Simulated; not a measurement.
**How strongly the parts of twisted 2H-WTe2 alternating trilayer, 27.80° (117 atoms) bind**

How much energy holds the two parts of twisted 2H-WTe2 alternating trilayer, 27.80° (117 atoms) together, how does it fall off with distance, and how much does it hang on the functional?

Method: Kohn-Sham DFT, PBE+D3(BJ), PAW (set soft_2, large core), plane waves.

## 1. The starting structure

The cell holds 117 atoms: 39 W and 78 Te. Cell: a = 12.691 Å, b = 12.691 Å, c = 32.000 Å, α = 90.0°, β = 90.0°, γ = 120.0°. It derives from Te2W (2H-WTe2). 2H-WTe2 (a = 3.52 Å) under 2H-WTe2 (a = 3.52 Å), alternating trilayer, commensurate cell of 13 unit cells a layer, twist 27.80 deg; facing planes 3.66, 3.48 Å apart; 14 Å of vacuum; layers as built, displaced by a Gaussian of 0.01 Å. Regions: layer 1, 39 atoms (13 W and 26 Te); layer 2, 39 atoms (13 W and 26 Te); layer 3, 39 atoms (13 W and 26 Te). Vacuum lies along c.

What the set-up can't give: Spin–orbit coupling is left out, which matters for the levels of the heavy elements.

## 2. Single point at the start

A single point comes first, to see the forces before anything moves.

Contents of input.yaml:

```yaml
crystal:
  lattice:
    - [12.6915, 0.0, 0.0]
    - [-6.34575, 10.99116, 0.0]
    - [0.0, 0.0, 32.0]
  atoms:
    - { symbol: W, position: [0.13045, 0.17987, 0.27571] }
    - { symbol: Te, position: [0.17895, 0.05139, 0.33185] }
    - { symbol: Te, position: [0.17879, 0.05014, 0.21852] }
    - { symbol: W, position: [0.20477, 0.48697, 0.27573] }
    - { symbol: Te, position: [0.25644, 0.36059, 0.33118] }
    - { symbol: Te, position: [0.25688, 0.35929, 0.21913] }
    - { symbol: W, position: [0.27992, 0.79291, 0.27533] }
    - { symbol: Te, position: [0.33305, 0.66606, 0.33134] }
    - { symbol: Te, position: [0.33243, 0.66666, 0.21926] }
    - { symbol: W, position: [0.35837, 0.10169, 0.2751] }
    - { symbol: Te, position: [0.41204, 0.97633, 0.33205] }
    - { symbol: Te, position: [0.412, 0.97486, 0.21825] }
    - { symbol: W, position: [0.43641, 0.41018, 0.27537] }
    - { symbol: Te, position: [0.48822, 0.28423, 0.33248] }
    - { symbol: Te, position: [0.48684, 0.28163, 0.21895] }
    - { symbol: W, position: [0.51261, 0.71616, 0.27503] }
    - { symbol: Te, position: [0.56434, 0.58937, 0.33133] }
    - { symbol: Te, position: [0.5632, 0.58888, 0.219] }
    - { symbol: W, position: [0.58763, 0.02362, 0.27538] }
    - { symbol: Te, position: [0.64019, 0.89785, 0.33202] }
    - { symbol: Te, position: [0.64061, 0.89869, 0.21823] }
    - { symbol: W, position: [0.66725, 0.33346, 0.27545] }
    - { symbol: Te, position: [0.71827, 0.20439, 0.33141] }
    - { symbol: Te, position: [0.7191, 0.20475, 0.21926] }
    - { symbol: W, position: [0.74231, 0.63951, 0.27466] }
    - { symbol: Te, position: [0.79495, 0.51267, 0.3319] }
    - { symbol: Te, position: [0.79546, 0.51373, 0.21902] }
    - { symbol: W, position: [0.82243, 0.94952, 0.27546] }
    - { symbol: Te, position: [0.87068, 0.82123, 0.33186] }
    - { symbol: Te, position: [0.87149, 0.8208, 0.2187] }
    - { symbol: W, position: [0.89656, 0.25716, 0.27537] }
    - { symbol: Te, position: [0.95012, 0.12889, 0.33218] }
    - { symbol: Te, position: [0.94808, 0.12859, 0.21824] }
    - { symbol: W, position: [0.97598, 0.56569, 0.27547] }
    - { symbol: Te, position: [0.02768, 0.43683, 0.33162] }
    - { symbol: Te, position: [0.02617, 0.43618, 0.21864] }
    - { symbol: W, position: [0.05162, 0.87182, 0.27545] }
    - { symbol: Te, position: [0.10267, 0.74432, 0.33165] }
    - { symbol: Te, position: [0.10237, 0.74295, 0.21874] }
    - { symbol: W, position: [0.2911, 0.20861, 0.50242] }
    - { symbol: Te, position: [0.34513, 0.39105, 0.55899] }
    - { symbol: Te, position: [0.34359, 0.39026, 0.44585] }
    - { symbol: W, position: [0.21573, 0.44071, 0.50261] }
    - { symbol: Te, position: [0.26677, 0.62069, 0.5597] }
    - { symbol: Te, position: [0.26609, 0.62041, 0.44618] }
    - { symbol: W, position: [0.98492, 0.13376, 0.50256] }
    - { symbol: Te, position: [0.03685, 0.31162, 0.55944] }
    - { symbol: Te, position: [0.03538, 0.31235, 0.44648] }
    - { symbol: W, position: [0.13851, 0.67145, 0.50298] }
    - { symbol: Te, position: [0.18743, 0.85112, 0.55987] }
    - { symbol: Te, position: [0.18975, 0.85276, 0.44627] }
    - { symbol: W, position: [0.90808, 0.36586, 0.50219] }
    - { symbol: Te, position: [0.9584, 0.54223, 0.55977] }
    - { symbol: Te, position: [0.95929, 0.54462, 0.44669] }
    - { symbol: W, position: [0.67828, 0.05626, 0.50305] }
    - { symbol: Te, position: [0.72979, 0.23548, 0.5594] }
    - { symbol: Te, position: [0.72792, 0.23476, 0.44636] }
    - { symbol: W, position: [0.06214, 0.90352, 0.50293] }
    - { symbol: Te, position: [0.11142, 0.08053, 0.55902] }
    - { symbol: Te, position: [0.11253, 0.08149, 0.44573] }
    - { symbol: W, position: [0.8317, 0.59465, 0.50289] }
    - { symbol: Te, position: [0.88151, 0.77495, 0.56008] }
    - { symbol: Te, position: [0.88289, 0.77506, 0.44633] }
    - { symbol: W, position: [0.60088, 0.28767, 0.50329] }
    - { symbol: Te, position: [0.65216, 0.46734, 0.55914] }
    - { symbol: Te, position: [0.65033, 0.46671, 0.44637] }
    - { symbol: W, position: [0.36733, 0.97864, 0.50322] }
    - { symbol: Te, position: [0.4211, 0.15785, 0.55942] }
    - { symbol: Te, position: [0.42106, 0.15898, 0.44617] }
    - { symbol: W, position: [0.75359, 0.82509, 0.50282] }
    - { symbol: Te, position: [0.80638, 0.00604, 0.55932] }
    - { symbol: Te, position: [0.80383, 0.00549, 0.44571] }
    - { symbol: W, position: [0.5199, 0.51624, 0.50304] }
    - { symbol: Te, position: [0.57456, 0.69799, 0.55942] }
    - { symbol: Te, position: [0.57315, 0.69606, 0.44613] }
    - { symbol: W, position: [0.44578, 0.74926, 0.50264] }
    - { symbol: Te, position: [0.49848, 0.92861, 0.55962] }
    - { symbol: Te, position: [0.49821, 0.92916, 0.44597] }
    [... 33 atom lines left out ...]
    - { symbol: W, position: [0.97384, 0.56327, 0.72506] }
    - { symbol: Te, position: [0.02573, 0.43659, 0.7814] }
    - { symbol: Te, position: [0.02523, 0.43492, 0.6685] }
    - { symbol: W, position: [0.05099, 0.87059, 0.72484] }
    - { symbol: Te, position: [0.10231, 0.74376, 0.78175] }
    - { symbol: Te, position: [0.10156, 0.74379, 0.66811] }
kpoints:
  mp_grid: { grid: [3, 3, 1] }
hamiltonian:
  xc: pbe
  dispersion: d3bj
  pseudopotentials: { kind: paw, core: large }
scf:
  occupations: { method: fermi_dirac, width: 0.025 }
output:
  forces: true
```

Launch:

```bash
dft run input.yaml --threads 5 --pin off --max-ram 76800MiB --backend cuda --events-out ev --progress --plain --runs-dir out
```

Numbers of over 12 decimals in the logs are rounded to 6 here.

The program printed:

```text
Engine: dft, x86_64-unknown-linux-gnu
Pseudopotentials: kind: paw
Pseudopotential: W, paw, valence charge 14, recommended cutoff 420 eV (normal), W.paw
Pseudopotential: Te, paw, valence charge 6, recommended cutoff 420 eV (normal), Te.paw#standard-large-core
Functional definition: PBE
  parameter kappa = 0.804
  parameter beta = 0.066725
  exchange = pbe_x(kappa = kappa, mu = beta*pi^2/3)
  correlation = pbe_c(beta = beta)
GPU FFT provider: cuFFT
GPU libraries: cuBLAS 13.8.2, cuFFT 12.4.0, cuSOLVER 12.3.4
Crystal: 117 atoms, lattice volume = 4463.818 Å³
Basis set: ecut = 420 eV, 87299 PW (Γ), exchange–correlation on 180×180×432 points (8 copies of the dense FFT grid, shifted against one another)
Bands: 624, of which v1, the nominal top of the filled ones, is band 507 counted from 1 (506 counted from 0)
Symmetry: 1 space group operations
Space group: P1 (ITA 1), of the structure as read, at distance tolerance 1.6e-4 Å
k-points: 5 of 9 (time reversal used)
Non-local potential: W, projectors of the file, l = 0: 3, l = 1: 2, l = 2: 2, l = 3: 1
Non-local potential: Te, projectors of the file, l = 0: 2, l = 1: 2, l = 2: 2, l = 3: 1
PAW form: soft (Blöchl's): semilocal exchange-correlation on the pseudo side does not see the compensation charge
PAW one-centre angular grid: W, 590 points (default); XC on 64 Gauss nodes
PAW one-centre angular grid: Te, 194 points (default); XC on 64 Gauss nodes
Initial density: superposition of atomic densities (neutral atoms: chi_scale 0, normalization atom)
Initial wavefunctions: pseudopotential atomic-orbital guess
GPU buffer pool allocated for 1749600 grid points (all kernels)
GPU transforms: local potential and band sums: pruned to the plane-wave sphere, on 90×90×216
Functional: x = pbe(κ = 0.804, μ = 0.219515), c = pbe(β = 0.066725)
SCF iter   1: F=—  HF=-790795.391019 eV  |F-HF|=—  |Δ(HF+E_count)|=         —  Δρ=2.35e-2  dr2=8.22e1  ethr=3.10e-3  ⟨swp⟩=8.0  Hψ=13994  notcnv=0  defer=4
preconditioner: auto → Resta (q_TF=auto, 2.131 Å⁻¹)  ε∞=5.7  [insulator: Δε(μ)=0.837 eV  Ē_g=6.797 eV  σ=0.025 eV  W_gap=1.00  n_scr=746 (ndim 8)  ℏωp=14.7 eV  f_vac=0.315  D(μ)=0.00/eV (n_scr^D=0)  ε∞_Penn≈5.7  vacuum switching on, ρ_ref=3.4e-3 e/Å³]
SCF iter   2: F=—  HF=-790783.767019 eV  |F-HF|=—  |Δ(HF+E_count)|=    1.16e1  Δρ=1.48e-2  dr2=1.16e1  ethr=3.10e-3  ⟨swp⟩=3.0  Hψ=4745  notcnv=0  defer=516
SCF iter   3: F=—  HF=-790781.283184 eV  |F-HF|=—  |Δ(HF+E_count)|=    2.48e0  Δρ=6.59e-3  dr2=6.36e0  ethr=1.14e-3  ⟨swp⟩=3.2  Hψ=4219  notcnv=0  defer=331
automatic band count: iteration 3 solves 587 bands in place of 624: the levels show a gap, and the empty bands left out lie too high to hold charge; the band table lists the bands solved (type scf.n_extra_bands for more)
SCF iter   4: F=—  HF=-790780.528408 eV  |F-HF|=—  |Δ(HF+E_count)|=   7.55e-1  Δρ=2.04e-3  dr2=4.42e-1  ethr=6.27e-4  ⟨swp⟩=3.6  Hψ=4193  notcnv=0  defer=331
SCF iter   5: F=—  HF=-790780.578794 eV  |F-HF|=—  |Δ(HF+E_count)|=   5.04e-2  Δρ=2.14e-3  dr2=7.39e-1  ethr=4.36e-5  ⟨swp⟩=5.4  Hψ=5808  notcnv=0  defer=315
SCF iter   6: F=—  HF=-790780.531045 eV  |F-HF|=—  |Δ(HF+E_count)|=   4.77e-2  Δρ=3.38e-4  dr2=2.21e-2  ethr=4.36e-5  ⟨swp⟩=4.6  Hψ=4020  notcnv=0  defer=315
SCF iter   7: F=—  HF=-790780.530336 eV  |F-HF|=—  |Δ(HF+E_count)|=   7.09e-4  Δρ=4.71e-4  dr2=3.74e-2  ethr=2.18e-6  ⟨swp⟩=3.0  Hψ=5847  notcnv=0  defer=315
SCF iter   8: F=—  HF=-790780.529959 eV  |F-HF|=—  |Δ(HF+E_count)|=   3.77e-4  Δρ=2.43e-4  dr2=9.50e-3  ethr=2.18e-6  ⟨swp⟩=2.0  Hψ=3985  notcnv=0  defer=315
SCF iter   9: F=—  HF=-790780.529133 eV  |F-HF|=—  |Δ(HF+E_count)|=   8.26e-4  Δρ=7.19e-5  dr2=8.26e-4  ethr=9.37e-7  ⟨swp⟩=2.0  Hψ=3786  notcnv=0  defer=315
SCF iter  10: F=—  HF=-790780.527221 eV  |F-HF|=—  |Δ(HF+E_count)|=   1.91e-3  Δρ=2.55e-5  dr2=6.00e-5  ethr=8.14e-8  ⟨swp⟩=2.0  Hψ=4089  notcnv=0  defer=315
SCF iter  11: F=—  HF=-790780.531314 eV  |F-HF|=—  |Δ(HF+E_count)|=   4.09e-3  Δρ=2.11e-5  dr2=7.33e-5  ethr=5.91e-9  ⟨swp⟩=2.0  Hψ=4663  notcnv=0  defer=315
SCF iter  12: F=—  HF=-790780.531314 eV  |F-HF|=—  |Δ(HF+E_count)|=   1.81e-7  Δρ=1.73e-5  dr2=5.38e-5  ethr=5.91e-9  ⟨swp⟩=2.0  Hψ=3985  notcnv=0  defer=315
SCF iter  13: F=—  HF=-790780.531311 eV  |F-HF|=—  |Δ(HF+E_count)|=   2.66e-6  Δρ=6.61e-6  dr2=1.21e-5  ethr=5.30e-9  ⟨swp⟩=2.0  Hψ=3358  notcnv=0  defer=315
SCF iter  14: F=—  HF=-790780.531311 eV  |F-HF|=—  |Δ(HF+E_count)|=   8.00e-7  Δρ=2.77e-6  dr2=1.39e-6  ethr=1.20e-9  ⟨swp⟩=2.0  Hψ=3495  notcnv=0  defer=315
SCF iter  15: F=—  HF=-790780.531310 eV  |F-HF|=—  |Δ(HF+E_count)|=   8.81e-8  Δρ=1.65e-6  dr2=3.82e-7  ethr=1.37e-10  ⟨swp⟩=2.0  Hψ=4206  notcnv=0  defer=315
SCF iter  16: F=-790780.531310 eV  HF=-790780.531310 eV  |F-HF|=2.68e-9  |Δ(HF+E_count)|=   6.98e-9  Δρ=6.01e-7  dr2=3.57e-8  ethr=9.86e-12  ⟨swp⟩=3.0  Hψ=10602  notcnv=0
SCF 1 converged in 16 iterations: F = -790780.531310 eV  dr2 = 3.57e-8
  greatest PAW one-centre occupation: 0.999 electrons in one spin orbital (limit 2), on the W atom at site 102 (counted from 0), in its partial waves of l = 0
SCF converged after 16 iterations
Free energy (F): -790780.531310 eV
Harris-Foulkes:  -790780.531310 eV  (|F-HF|=2.68e-9)
Internal energy: -790780.531310 eV  (E = F + TS)
E sigma→0 (E₀):  -790780.531310 eV
Fermi energy:    5.755817 eV
--- Per-component energies (eV) ---
  E_band       = -12660.743873
  E_kinetic    = 22828.214546
  E_local      = -503815.364566  (includes V_loc(G=0)·N_el)
  E_nonlocal   = 3111.149887
  E_hartree    = 242982.635715
  E_xc         = -37970.407367
  E_vxc        = -15704.998974  (∫ρ·V_xc dr)
  E_paw        = -680136.235648  (= ΣΔE_a)
  E_vpaw       = -5044.974330  (= ΣTr[D̂ρ^β])
  E_aug_tail   = -0.002039  (compensation charges beyond the density's cutoff)
  E_ewald      = 162274.817969
  E_disp       = -55.339809  (pairwise vdW)
  E_smearing   = -0.000000  (= −TS)
  E_closure    = 0.000000  (closes the sum)
  Σ components = -790780.531310   (vs F -790780.531310, Δ=0.00e0)
--- Forces (eV/Å), atoms counted from 1 ---
  atom   1  W     -0.44392094    -0.14015357    -0.44108294
  atom   2  Te     0.28988211    -0.04272849     0.24716278
  atom   3  Te     0.02810506     0.07549517    -0.08967976
  atom   4  W     -0.00991943     0.03011605    -0.52519409
  atom   5  Te     0.14858132    -0.16704984     0.51933693
  atom   6  Te    -0.02241829    -0.02889910    -0.24293111
  atom   7  W      0.20250483     0.66206425     0.01701655
  atom   8  Te     0.13631604     0.16937773     0.31843073
  atom   9  Te     0.09206617    -0.09340230    -0.35038587
  atom  10  W      0.06612862     0.18895048     0.18279267
  atom  11  Te    -0.31054305    -0.29265362     0.14228900
  atom  12  Te    -0.28448920    -0.20819184     0.03338646
  atom  13  W     -0.06000267    -0.03053708    -0.01545156
  atom  14  Te     0.01730344    -0.24611219    -0.05714243
[...]
atom 116  Te     0.10972138    -0.09336938    -0.00024300
  atom 117  Te     0.17114394    -0.26139203     0.04072316
  max |Σ_I F_I| component: 5.81e-5 eV/Å
```

The job ended after 16 s (1 × NVIDIA H100 80GB HBM3 with 5 threads of AMD EPYC 7R13 (Zen 3), shared host; peak memory 2.1 GiB).

The program notes that potentials were chosen by core size and it cut back its plan to fit the GPU's memory.

The r.m.s. force at the start is 0.19 eV/Å.

## 3. Relaxation

The atoms are relaxed in the fixed cell, aiming at the force tolerance of the input.

Contents of input.yaml:

```yaml
crystal:
  lattice:
    - [12.6915, 0.0, 0.0]
    - [-6.34575, 10.99116, 0.0]
    - [0.0, 0.0, 32.0]
  atoms:
    [... the 117 atom lines of step 2 ...]
kpoints:
  mp_grid: { grid: [3, 3, 1] }
hamiltonian:
  xc: pbe
  dispersion: d3bj
  pseudopotentials: { kind: paw, core: large }
scf:
  occupations: { method: fermi_dirac, width: 0.025 }
output:
  forces: true
relax:
  f_tol: 0.05
  max_steps: 120
```

The program printed:

```text
[...]
GPU FFT provider: cuFFT
GPU libraries: cuBLAS 13.8.2, cuFFT 12.4.0, cuSOLVER 12.3.4
Crystal: 117 atoms, lattice volume = 4463.818 Å³
Basis set: ecut = 420 eV, 87299 PW (Γ), exchange–correlation on 180×180×432 points (8 copies of the dense FFT grid, shifted against one another)
Bands: 624, of which v1, the nominal top of the filled ones, is band 507 counted from 1 (506 counted from 0)
Symmetry: 1 space group operations
[...]
k-points: 5 of 9 (time reversal used)
[...]
GPU buffer pool allocated for 1749600 grid points (all kernels)
[...]
SCF iter   1: F=—  HF=-790795.391029 eV  |F-HF|=—  |Δ(HF+E_count)|=         —  Δρ=2.35e-2  dr2=8.22e1  ethr=3.10e-3  ⟨swp⟩=8.0  Hψ=13994  notcnv=0  defer=4
[...]
SCF iter   9: F=—  HF=-790780.531391 eV  |F-HF|=—  |Δ(HF+E_count)|=   5.11e-4  Δρ=6.61e-5  dr2=8.31e-4  ethr=5.32e-7  ⟨swp⟩=2.0  Hψ=3960  notcnv=0  defer=500
SCF iter  10: F=-790780.531293 eV  HF=-790780.531302 eV  |F-HF|=9.57e-6  |Δ(HF+E_count)|=   8.90e-5  Δρ=2.18e-5  dr2=4.71e-5  ethr=6.16e-9  ⟨swp⟩=3.0  Hψ=11692  notcnv=0
SCF 1 converged in 10 iterations: F = -790780.531293 eV  dr2 = 4.71e-5
[...]
relax step   1: F+E_penalty+E_count = -790780.53129284 eV  Δ(F+E_penalty+E_count) = +0.000e0 eV  max|allowed force component| = 6.792e-1 eV/Å  Δτ_max = 0.0000 Å  (10 SCF iters, dr2 threshold 6.25e-5 eV, accepted)
[...]
relax step   2: F+E_penalty+E_count = -790779.63295176 eV  Δ(F+E_penalty+E_count) = +8.983e-1 eV  max|allowed force component| = 1.255e0 eV/Å  Δτ_max = 0.1938 Å  (10 SCF iters, dr2 threshold 2.88e-5 eV, rejected (line search))
[...]
relax step   3: F+E_penalty+E_count = -790780.99378191 eV  Δ(F+E_penalty+E_count) = -4.625e-1 eV  max|allowed force component| = 5.309e-2 eV/Å  Δτ_max = 0.0969 Å  (13 SCF iters, accepted)
[...]
relax step   4: F+E_penalty+E_count = -790781.00135208 eV  Δ(F+E_penalty+E_count) = -7.570e-3 eV  max|allowed force component| = 1.102e-2 eV/Å  Δτ_max = 0.0229 Å  (10 SCF iters, accepted)
SCF converged after 10 iterations
Free energy (F): -790781.001352 eV
[...]
Internal energy: -790781.001352 eV  (E = F + TS)
E sigma→0 (E₀):  -790781.001352 eV
Fermi energy:    5.763438 eV
[...]
Σ components = -790781.001352   (vs F -790781.001352, Δ=0.00e0)
--- Forces (eV/Å), atoms counted from 1 ---
  atom   1  W      0.00224890     0.00178111    -0.00415427
  atom   2  Te    -0.00136085    -0.00053227     0.00125863
  atom   3  Te    -0.00245562    -0.00194112    -0.00042896
  atom   4  W     -0.00051246     0.00103087    -0.00312397
[...]
atom 117  Te     0.00033105     0.00510712     0.00245612
  max |Σ_I F_I| component: 1.93e-4 eV/Å
--- Relaxed structure (4 steps of the walk, 3 accepted, 0 SCFs on fresh bases) ---
  F+E_penalty+E_count = -790781.00135208 eV   max|allowed force component| = 1.102e-2 eV/Å
  atoms:
    - { symbol: W, position: [0.127458, 0.178446, 0.275165] }
    - { symbol: Te, position: [0.180842, 0.051085, 0.331872] }
    - { symbol: Te, position: [0.179924, 0.051149, 0.218342] }
    - { symbol: W, position: [0.204394, 0.487426, 0.275173] }
[...]
- { symbol: Te, position: [0.101612, 0.741889, 0.669812] }
```

It took 45 s on 1 × NVIDIA H100 80GB HBM3 with 5 threads; peak memory 2.4 GiB; 1.8 min of CPU time.

The relaxation converged after 4 steps, 0.470 eV below its start, with a largest force component of 0.011 eV/Å.

(Continued in part 2 of 4.)

[Logs are printed without paths, hosts, clocks, repeated set-up lines and the standing remarks that a program may print on its own settings, such as how far it seeks lower states.]

[Hosts, paths, dates, database ids (printed as entryN), source tags and the programs' standing remarks are cut or masked in the printed files.]
